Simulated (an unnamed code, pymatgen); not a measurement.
# Powder indexing, worked

The list is the powder pattern of one crystalline phase, taken with Mo Kα1 X-rays, λ = 0.7093 Å. It contains In, Ca and Si.

Simulated with pymatgen: kinematic powder X-ray diffraction, neutral independent atoms without anomalous dispersion, Lorentz-polarisation factor of an unpolarised beam without monochromator; isotropic B of 1.19 Å² (In), 1.12 Å² (Ca) and 1.23 Å² (Si). Listed are the 25 strongest lines between 0° and 35°, the first 20.

```csv
2θ (°),I
8.491,42.7
11.617,19.4
14.407,100.0
15.183,7.5
16.457,49.7
17.030,9.8
18.545,23.1
20.663,28.1
22.463,4.4
22.891,2.2
23.355,16.7
23.768,13.7
24.892,9.1
25.665,2.1
26.158,3.9
27.548,26.0
28.254,11.4
28.324,2.1
29.047,6.7
30.641,4.5
```

Q: What are the crystal system, the lattice parameters and the possible space groups?

The lines index on tetragonal axes, where 1/d² = (h² + k²)/a² + l²/c². Least squares over the listed lines gives 1/a² = 0.040714 and 1/c² = 0.010894 Å⁻².

```
2θ (°)  1/d² obs  hkl  1/d² calc
 8.491   0.04357  002    0.04358
11.617   0.08143  110    0.08143
14.407   0.12501  112    0.12500
15.183   0.13876  103    0.13876
16.457   0.16286  200    0.16286
17.030   0.17431  004    0.17431
18.545   0.20642  202    0.20643
20.663   0.25572  114    0.25573
22.463   0.30162  213    0.30162
22.891   0.31307  105    0.31307
23.355   0.32571  220    0.32571
23.768   0.33717  204    0.33716
24.892   0.36929  222    0.36929
25.665   0.39220  006    0.39219
26.158   0.40714  310    0.40714
27.548   0.45071  312    0.45071
28.254   0.47363  116    0.47362
28.324   0.47593  215    0.47592
29.047   0.50001  224    0.50002
30.641   0.55504  206    0.55505
```

Cell: a = 4.9560 Å, c = 9.5808 Å; volume 235.3 Å³.

All indices obey h+k+l=2n, so the lattice is body-centred (I). The space group sets no further condition on zones or rows. Absences alone leave I4, I-4, I4/m, I422, I4mm, I-4m2, I-42m and I4/mmm; intensities must choose among them.

The lines alone don't give the cell's content. In the model, 2 formula units of CaIn2Si2 fill the cell, 23.5 Å³ a site, density 4.60 g/cm³.

The pattern was computed from this structure, CaIn₂Si₂, I4/mmm (no. 139):

```
site  atom    x  y       z
  4d    In  1/2  0     1/4
  2a    Ca    0  0       0
  4e    Si    0  0  0.3767
```

The structure is made up (other elements in a known structure type) and was relaxed with DFT (r2SCAN) in that symmetry; it need not be stable.

What the underlying runs cost (CaIn2Si2), all on 4 threads of Arm Neoverse V1, shared host:

| program | run | level | atoms | k-mesh | cutoff | wall time |
| --- | --- | --- | --- | --- | --- | --- |
| pymatgen | X-ray powder pattern | – | – | – | – | 1.6 s |
| unnamed code | cell relaxation | r2SCAN | 5 | 9×9×9 | 500 eV | 1.7 min |

[Logs are printed without paths, hosts, clocks, repeated set-up lines and the standing remarks that a program may print on its own settings, such as how far it seeks lower states.]

[A formula made up here can match a known compound.]
